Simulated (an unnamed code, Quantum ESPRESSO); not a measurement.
# STM maps of Mo(110), 3 layers, 2×2 cell, N on a longbridge site, part 2 of 4

Wanted: constant-height and constant-current maps of Mo(110), 3 layers, 2×2 cell, N on a longbridge site.

Quantum ESPRESSO 7.5; plane-wave DFT, LDA, GBRV ultrasoft pseudopotentials; geometry and cross-check by the unnamed code with PAW datasets.

So far. Step 2 (Geometry from the unnamed code): The relaxation lowers the energy by 124 meV an atom. Held were the atoms numbered 1, 2, 3 and 4; the forces quoted are those on the free ones.

## (3) Self-consistent run

The faces differ, yet the run goes without a dipole correction: the window maps sit close to the surface, but its vacuum levels are no clean work functions.

Level of this step: plane-wave DFT, LDA, GBRV ultrasoft pseudopotentials (Quantum ESPRESSO 7.5).

Contents of scf.in:

```
&control
  prefix = 'scf'
  outdir = './out'
  pseudo_dir = './pseudo'
  calculation = 'scf'
  tprnfor = .true.
/
&system
  ibrav = 0
  nat = 13
  ntyp = 2
  ecutwfc = 40
  ecutrho = 200
  occupations = 'smearing'
  smearing = 'gaussian'
  degauss = 0.01
/
&electrons
  conv_thr = 1e-07
  mixing_beta = 0.4
  electron_maxstep = 120
  mixing_mode = 'local-TF'
/
ATOMIC_SPECIES
  Mo  95.9500  mo_lda_v1.uspp.F.UPF
  N   14.0070  n_lda_v1.2.uspp.F.UPF
CELL_PARAMETERS angstrom
  4.45477272150000 -3.15000000000000 0.00000000000000
  4.45477272150000 3.15000000000000 0.00000000000000
  0.00000000000000 0.00000000000000 21.45477272150000
ATOMIC_POSITIONS crystal
  Mo  0.000000000000 0.000000000000 0.349572568200
  Mo  0.000000000000 0.500000000000 0.349572568200
  Mo  0.500000000000 0.000000000000 0.349572568200
  Mo  0.500000000000 0.500000000000 0.349572568200
  Mo  0.250000000000 0.250000000000 0.449017145231
  Mo  0.250000000000 0.750000000000 0.452445213960
  Mo  0.750000000000 0.250000000000 0.452445213960
  Mo  0.750000000000 0.750000000000 0.447916463366
  Mo  -0.001916273108 -0.001916273108 0.552385243231
  Mo  -0.003811484511 0.503811484511 0.553284718737
  Mo  0.503811484511 -0.003811484511 0.553284718737
  Mo  0.501916273108 0.501916273108 0.552385243231
  N   0.250000000000 0.250000000000 0.604320996504
K_POINTS automatic
  4 4 1 0 0 0
```

The run is started by

```
$ OMP_NUM_THREADS=1 mpirun -n 4 pw.x -nk 1 -in scf.in > scf.out
```

The log of the run:

```text
Program PWSCF v.7.5 starts
[citation notice left out]

     Parallel version (MPI & OpenMP), running on       4 processor cores
     Number of MPI processes:                 4
     Threads/MPI process:                     1

     MPI processes distributed on     1 nodes
[...]
Current dimensions of program PWSCF are:
     Max number of different atomic species (ntypx) = 10
     Max number of k-points (npk) =  40000
     Max angular momentum in pseudopotentials (lmaxx) =  4
     Message from routine setup:
     using ibrav=0 with symmetry is DISCOURAGED, use correct ibrav instead

     R & G space division:  proc/nbgrp/npool/nimage =       4
     Subspace diagonalization in iterative solution of the eigenvalue problem:
     a serial algorithm will be used

     Parallelization info
     --------------------
     sticks:   dense  smooth     PW     G-vecs:    dense   smooth      PW
     Min         399     316     90                48519    34712    5209
     Max         400     317     91                48528    34725    5214
     Sum        1599    1267    363               194097   138881   20841

     Using Slab Decomposition

     bravais-lattice index     =            0
     lattice parameter (alat)  =      10.3103  a.u.
     unit-cell volume          =    4063.3723 (a.u.)^3
     number of atoms/cell      =           13
     number of atomic types    =            2
     number of electrons       =       173.00
     number of Kohn-Sham states=          104
     kinetic-energy cutoff     =      40.0000  Ry
     charge density cutoff     =     200.0000  Ry
     scf convergence threshold =      1.0E-07
     mixing beta               =       0.4000
     number of iterations used =            8  local-TF  mixing
     Exchange-correlation= SLA  PZ   NOGX NOGC
                           (   1   1   0   0   0   0   0)

     celldm(1)=  10.310270  celldm(2)=   0.000000  celldm(3)=   0.000000
     celldm(4)=   0.000000  celldm(5)=   0.000000  celldm(6)=   0.000000

     crystal axes: (cart. coord. in units of alat)
               a(1) = (   0.816497  -0.577350   0.000000 )
               a(2) = (   0.816497   0.577350   0.000000 )
               a(3) = (   0.000000   0.000000   3.932355 )

     reciprocal axes: (cart. coord. in units 2 pi/alat)
               b(1) = (  0.612372 -0.866025  0.000000 )
               b(2) = (  0.612372  0.866025 -0.000000 )
               b(3) = ( -0.000000  0.000000  0.254301 )

     PseudoPot. # 1 for Mo read from file:
     ./pseudo/mo_lda_v1.uspp.F.UPF
     Pseudo is Ultrasoft + core correction, Zval = 14.0
     Generated by new atomic code, or converted to UPF format
     Using radial grid of  889 points,  6 beta functions with:
                l(1) =   0
                l(2) =   0
                l(3) =   1
                l(4) =   1
                l(5) =   2
                l(6) =   2
     Q(r) pseudized with  6 coefficients,  rinner =    1.000   1.000   1.000
                                                       1.000   1.000

     PseudoPot. # 2 for N  read from file:
     ./pseudo/n_lda_v1.2.uspp.F.UPF
     Pseudo is Ultrasoft + core correction, Zval =  5.0
     Generated by new atomic code, or converted to UPF format
     Using radial grid of  729 points,  4 beta functions with:
                l(1) =   0
                l(2) =   0
                l(3) =   1
                l(4) =   1
     Q(r) pseudized with  8 coefficients,  rinner =    0.900   0.900   0.900

     atomic species   valence    mass     pseudopotential
     Mo               14.00    95.95000     Mo( 1.00)
     N                 5.00    14.00700     N ( 1.00)

      4 Sym. Ops. (no inversion) found ( 2 have fractional translation)

   Cartesian axes

     site n.     atom                  positions (alat units)
         1        Mo     tau(   1) = (   0.0000000   0.0000000   1.3746435  )
         2        Mo     tau(   2) = (   0.4082483   0.2886751   1.3746435  )
         3        Mo     tau(   3) = (   0.4082483  -0.2886751   1.3746435  )
         4        Mo     tau(   4) = (   0.8164966   0.0000000   1.3746435  )
         5        Mo     tau(   5) = (   0.4082483   0.0000000   1.7656949  )
         6        Mo     tau(   6) = (   0.8164966   0.2886751   1.7791753  )
         7        Mo     tau(   7) = (   0.8164966  -0.2886751   1.7791753  )
         8        Mo     tau(   8) = (   1.2247449   0.0000000   1.7613666  )
         9        Mo     tau(   9) = (  -0.0031293   0.0000000   2.1721750  )
        10        Mo     tau(  10) = (   0.4082483   0.2930763   2.1757120  )
        11        Mo     tau(  11) = (   0.4082483  -0.2930763   2.1757120  )
        12        Mo     tau(  12) = (   0.8196258   0.0000000   2.1721750  )
        13        N      tau(  13) = (   0.4082483   0.0000000   2.3764048  )

     number of k points=     7  Gaussian smearing, width (Ry)=  0.0100
                       cart. coord. in units 2pi/alat
        k(    1) = (   0.0000000   0.0000000   0.0000000), wk =   0.1250000
        k(    2) = (   0.1530931   0.2165064   0.0000000), wk =   0.5000000
        k(    3) = (  -0.3061862  -0.4330127   0.0000000), wk =   0.2500000
        k(    4) = (   0.3061862   0.0000000   0.0000000), wk =   0.2500000
        k(    5) = (  -0.1530931  -0.6495191   0.0000000), wk =   0.5000000
        k(    6) = (   0.0000000  -0.4330127   0.0000000), wk =   0.2500000
        k(    7) = (  -0.6123724   0.0000000   0.0000000), wk =   0.1250000

     Dense  grid:   194097 G-vectors     FFT dimensions: (  48,  48, 192)

     Smooth grid:   138881 G-vectors     FFT dimensions: (  48,  48, 180)

     Initial potential from superposition of free atoms

     starting charge     172.9898, renormalised to     173.0000

     negative rho (up, down):  1.575E-02 0.000E+00
     Starting wfcs are  160 randomized atomic wfcs

     Self-consistent Calculation

     iteration #  1     ecut=    40.00 Ry     beta= 0.40
     Davidson diagonalization with overlap
     ethr =  1.00E-02,  avg # of iterations =  2.0

     negative rho (up, down):  8.140E-03 0.000E+00

     total energy              =   -1693.60366852 Ry
     estimated scf accuracy    <       3.90242648 Ry

     iteration #  2     ecut=    40.00 Ry     beta= 0.40
[...]
negative rho (up, down):  4.021E-03 0.000E+00

[...]
-31.6302 -31.6241 -31.5807 -31.3443 -31.3165 -31.3155 -31.3062 -31.2766
   -31.2756 -31.2694 -31.2174 -31.1563 -31.1300 -31.1040 -31.0844 -31.0070
   -10.7019  -3.1442  -2.3578  -2.0146  -1.8299  -1.7040  -1.6309  -1.5836
    -1.5556  -1.5375  -1.4372  -1.0390  -1.0154  -0.9693  -0.3856   0.0474
     0.0800   0.1208   0.1604   0.2801   0.3273   0.6613   0.7096   0.8293
     0.9426   1.6085   1.7013   1.9701   1.9706   2.2697   2.2749   2.4716
     2.5021   3.4679   3.4799   3.5292   3.8816   3.9905   4.0340   4.4389
     4.5122   4.6048   4.6915   4.7596   4.8281   4.8876   4.9019   4.9068
     4.9831   5.0013   5.0565   5.0766   5.2645   5.2797   5.3804   5.4064

          k = 0.1531 0.2165 0.0000 ( 17373 PWs)   bands (ev):

   -57.8493 -57.7225 -57.7104 -57.6805 -57.6548 -57.6156 -57.5503 -57.5437
   -57.4912 -57.4905 -57.4295 -57.3625 -32.5426 -32.5090 -32.4921 -32.4630
   -32.3914 -32.3570 -32.2666 -32.2124 -32.1611 -32.0894 -32.0869 -32.0218
   -31.9613 -31.9315 -31.8287 -31.8015 -31.7327 -31.7133 -31.6637 -31.6115
   -31.5906 -31.5660 -31.5114 -31.4601 -31.4120 -31.3702 -31.3557 -31.3068
   -31.2860 -31.2846 -31.2390 -31.2169 -31.1993 -31.1921 -31.0910 -31.0610
   -10.6584  -2.7246  -2.1537  -1.7127  -1.6610  -1.4256  -1.3471  -1.2973
    -1.2451  -1.1341  -1.0792  -0.8522  -0.7948  -0.5580  -0.1918   0.1565
     0.2345   0.3300   0.3997   0.4214   0.5001   0.6414   0.7385   0.8810
     1.0556   1.3765   1.5358   1.6201   1.6359   1.9305   2.0016   2.1821
     2.6784   2.7853   2.8681   3.0453   3.1802   3.5662   3.6025   3.7162
     4.0363   4.2075   4.2858   4.3398   4.4960   4.5134   4.6466   4.6537
     4.8324   4.8832   4.9189   5.0112   5.0884   5.2472   5.2849   5.3759

          k =-0.3062-0.4330 0.0000 ( 17388 PWs)   bands (ev):

   -57.7896 -57.7782 -57.6929 -57.6917 -57.6505 -57.6220 -57.5312 -57.5234
   -57.5138 -57.5114 -57.4008 -57.3976 -32.4497 -32.4347 -32.3800 -32.3562
   -32.3010 -32.2966 -32.2025 -32.1761 -32.1692 -32.1683 -31.9580 -31.9412
   -31.9147 -31.9127 -31.8582 -31.8397 -31.7374 -31.7099 -31.6879 -31.6541
   -31.6214 -31.6045 -31.5812 -31.5771 -31.4492 -31.4454 -31.3805 -31.3504
   -31.3481 -31.3431 -31.3107 -31.2965 -31.2207 -31.2183 -31.0860 -31.0852
   -10.6148  -2.3023  -1.7740  -1.6166  -1.2873  -1.1387  -0.8918  -0.8866
    -0.6840  -0.6630  -0.5543  -0.5508  -0.2262  -0.1787  -0.1377   0.0335
     0.2444   0.3869   0.4603   0.4959   0.5433   0.6064   0.7915   0.8550
     1.1336   1.2505   1.3245   1.5024   1.9021   1.9293   2.0144   2.0242
     2.0373   2.1437   2.3608   2.4461   2.5881   2.5917   3.3060   3.4075
     3.6036   3.6107   3.7929   3.7989   4.1853   4.2497   4.4306   4.4476
     4.5655   4.5897   4.6967   4.7032   4.8165   4.8321   4.9769   4.9897

          k = 0.3062 0.0000 0.0000 ( 17339 PWs)   bands (ev):

   -57.8392 -57.7121 -57.6906 -57.6707 -57.6701 -57.6341 -57.5476 -57.5390
   -57.5013 -57.4867 -57.4348 -57.3766 -32.4850 -32.4751 -32.4674 -32.4021
   -32.3710 -32.3288 -32.1859 -32.1468 -32.0871 -32.0747 -32.0559 -31.9716
   -31.9085 -31.8770 -31.7693 -31.7561 -31.7249 -31.7078 -31.6904 -31.6844
   -31.6450 -31.6149 -31.5404 -31.4724 -31.4511 -31.3767 -31.3694 -31.3604
   -31.3602 -31.3280 -31.2919 -31.2744 -31.2216 -31.2025 -31.1990 -31.1742
   -10.6652  -2.5417  -1.9668  -1.6672  -1.4242  -1.4060  -1.2268  -1.1291
    -1.1056  -1.0943  -0.9602  -0.7365  -0.6458  -0.5393  -0.1178   0.0744
     0.4354   0.4658   0.5395   0.5549   0.7115   0.9085   0.9682   1.0554
     1.4313   1.4710   1.5131   1.9426   1.9493   1.9865   2.2836   2.3087
     2.3597   2.5821   2.8924   2.9812   3.0260   3.0745   3.4337   3.5235
     3.6117   3.8268   3.9860   3.9869   4.0425   4.3064   4.3949   4.4900
     4.5249   4.8069   4.9721   5.0349   5.1221   5.2711   5.2714   5.4020

          k =-0.1531-0.6495 0.0000 ( 17339 PWs)   bands (ev):

   -57.7880 -57.7411 -57.7068 -57.6812 -57.6628 -57.6242 -57.5384 -57.5330
   -57.5049 -57.4998 -57.4147 -57.4100 -32.3967 -32.3763 -32.2943 -32.2735
   -32.2673 -32.2451 -32.2227 -32.1286 -32.1011 -32.0482 -31.9637 -31.9276
   -31.9019 -31.8699 -31.8194 -31.7750 -31.7485 -31.7103 -31.7078 -31.6687
   -31.6588 -31.6405 -31.6176 -31.5910 -31.4838 -31.4683 -31.4244 -31.4191
   -31.4064 -31.3519 -31.3432 -31.3247 -31.2820 -31.2783 -31.2118 -31.1890
   -10.6220  -1.9881  -1.5377  -1.4345  -1.2648  -0.9478  -0.7497  -0.7048
    -0.5690  -0.5416  -0.4218  -0.3549  -0.2131  -0.0362   0.0139   0.1106
     0.4073   0.5274   0.5972   0.6605   0.6967   0.7881   0.8682   0.9590
     1.3385   1.4163   1.5349   1.5831   1.6419   1.7565   1.8830   2.0249
     2.1445   2.2083   2.3410   2.5624   2.5762   2.8260   2.9286   3.0685
     3.2604   3.3479   3.3701   3.6636   3.7357   3.8772   3.9544   4.0452
     4.2154   4.4377   4.5976   4.8980   5.0162   5.0491   5.1325   5.2230

          k = 0.0000-0.4330 0.0000 ( 17360 PWs)   bands (ev):

   -57.8108 -57.7299 -57.7129 -57.7025 -57.6553 -57.6099 -57.5432 -57.5373
   -57.5054 -57.4860 -57.4308 -57.3790 -32.3893 -32.3889 -32.3768 -32.3670
   -32.3147 -32.2921 -32.2592 -32.1700 -32.1362 -32.1342 -32.0574 -32.0278
   -31.9662 -31.9557 -31.8772 -31.8594 -31.7653 -31.7227 -31.6750 -31.6361
   -31.5975 -31.4857 -31.4795 -31.4730 -31.4567 -31.4387 -31.4105 -31.3513
   -31.3255 -31.3235 -31.3204 -31.2700 -31.2134 -31.2008 -31.1762 -31.1724
   -10.6149  -2.1843  -1.8323  -1.6676  -1.2213  -1.0409  -0.9641  -0.7942
    -0.7216  -0.6281  -0.5875  -0.4142  -0.3455  -0.0014   0.0329   0.1844
     0.3976   0.4471   0.5116   0.5773   0.6315   0.6576   0.6953   0.7409
     0.7991   1.0173   1.0209   1.2226   1.3232   1.5443   1.6497   1.9007
     1.9106   2.0915   2.1541   2.1858   2.7070   2.9280   3.3280   3.4609
     3.8004   3.8818   4.0601   4.1607   4.2744   4.4275   4.4452   4.6121
     4.7969   4.9116   4.9143   4.9991   5.0317   5.1682   5.1893   5.4483

[...]
the Fermi energy is     3.2791 ev

!    total energy              =   -1693.40717340 Ry
     estimated scf accuracy    <       0.00000004 Ry
     smearing contrib. (-TS)   =      -0.00691068 Ry
     internal energy E=F+TS    =   -1693.40026271 Ry

     The total energy is F=E-TS. E is the sum of the following terms:
     one-electron contribution =  -12502.24390831 Ry
     hartree contribution      =    6247.00085656 Ry
     xc contribution           =    -234.95556402 Ry
     ewald contribution        =    4796.79835306 Ry

     convergence has been achieved in  20 iterations

     negative rho (up, down):  1.791E-02 0.000E+00

     Forces acting on atoms (cartesian axes, Ry/au):

     atom    1 type  1   force =     0.00974882    0.00000000    0.01750617
     atom    2 type  1   force =    -0.00000000    0.00939765    0.02882494
     atom    3 type  1   force =     0.00000000   -0.00939765    0.02882494
     atom    4 type  1   force =    -0.00974882    0.00000000    0.01750617
     atom    5 type  1   force =     0.00000000    0.00000000   -0.00214557
     atom    6 type  1   force =     0.00000000    0.00000000    0.00069607
     atom    7 type  1   force =     0.00000000    0.00000000    0.00069607
     atom    8 type  1   force =     0.00000000    0.00000000   -0.00261660
     atom    9 type  1   force =     0.00256976    0.00000000   -0.01933799
     atom   10 type  1   force =    -0.00000000   -0.01049710   -0.00983893
     atom   11 type  1   force =     0.00000000    0.01049710   -0.00983893
     atom   12 type  1   force =    -0.00256976   -0.00000000   -0.01933799
     atom   13 type  2   force =     0.00000000    0.00000000   -0.03093836

     Total force =     0.069182     Total SCF correction =     0.000683

[...]
=------------------------------------------------------------------------------=
   JOB DONE.
=------------------------------------------------------------------------------=
```

Hardware: 4 MPI ranks of Arm Neoverse V2, shared host.

Numbers from this step:

| Property | Result |
| --- | --- |
| free energy | -23039.9783 eV |
| energy at zero smearing | -23039.9313 eV |
| Fermi energy | 3.279 eV |

Routines nest. By routine:

```tsv
routine	calls
PWSCF	1
electrons	1
c_bands	20
cegterg	140
h_psi	648
fftw	81166
vloc_psi	648
sum_band	20
calbec	816
h_psi:calbec	648
s_psi	648
add_vuspsi	648
cdiaghg	641
mix_rho	20
```

## (4) Electrostatic potential

The electrostatic potential (plot_num = 11) is written and averaged over planes.

Contents of pot.in:

```
&inputpp
  prefix = 'scf'
  outdir = './out'
  filplot = 'pot.dat'
  plot_num = 11
/
```

The run is started by

```
$ OMP_NUM_THREADS=1 mpirun -n 4 pp.x -in pot.in > pot.out
```

The log of the run:

```text
[banner, memory and clock lines left out]
Program POST-PROC v.7.5 starts

          URL

     ./out/scf.save/

     IMPORTANT: XC functional enforced from input :
     Exchange-correlation= PZ
                           (   1   1   0   0   0   0   0)
     Any further DFT definition will be discarded
     Please, verify this is what you really want

     negative rho (up, down):  1.791E-02 0.000E+00

     Calling punch_plot, plot_num =  11
     Writing data to file  pot.dat
     Message from routine chdens:
     namelist plot not found or invalid, exiting
```

Hardware: 4 MPI ranks.

Numbers from this step:

```
slope of the potential above                                          : -0.03507 eV/Å
upper vacuum line continued to the top atoms, over the Fermi level    : 5.412 eV
slope of the potential below                                          : -0.03555 eV/Å
lower vacuum line continued to the bottom atoms, over the Fermi level : 4.849 eV
```

Electrostatic potential energy of an electron; zero at the Fermi level. Table of potential energy, planar mean by z:

```tsv
z (Å)	potential energy, planar mean (eV)
0.0	5.11
0.5	5.10
1.0	5.08
1.5	5.06
2.0	5.04
2.5	5.03
3.0	5.01
3.5	4.99
4.0	4.96
4.5	4.91
5.0	4.78
5.5	4.37
6.0	3.09
6.5	-0.913
7.0	-16.4
7.5	-33.8
8.0	-16.5
8.5	-2.69
9.0	-9.69
9.5	-31.7
10.0	-24.8
10.5	-4.60
11.0	-4.18
11.5	-23.5
12.0	-32.1
12.5	-11.2
13.0	-2.31
13.5	3.12
14.0	4.88
14.5	5.25
15.0	5.32
15.5	5.32
16.0	5.30
16.5	5.29
17.0	5.27
17.5	5.25
18.0	5.24
18.5	5.22
19.0	5.20
19.5	5.18
20.0	5.17
20.5	5.15
21.0	5.13
```

The vacuum slopes by 35 meV/Å, alike on both sides: the field of the images of an uncorrected polar slab, so these levels are no clean work functions.

(Continued in part 3 of 4.)

[Logs are printed without paths, hosts, clocks, repeated set-up lines and the standing remarks that a program may print on its own settings, such as how far it seeks lower states.]

[Hosts, paths, dates, database ids (printed as entryN), source tags and the programs' standing remarks are cut or masked in the printed files.]

[Maps of the electrostatic potential energy from the unnamed code leave out the sawtooth potential of an applied field or a dipole correction, so their vacuum need not be flat; planar profiles and work functions include it.]
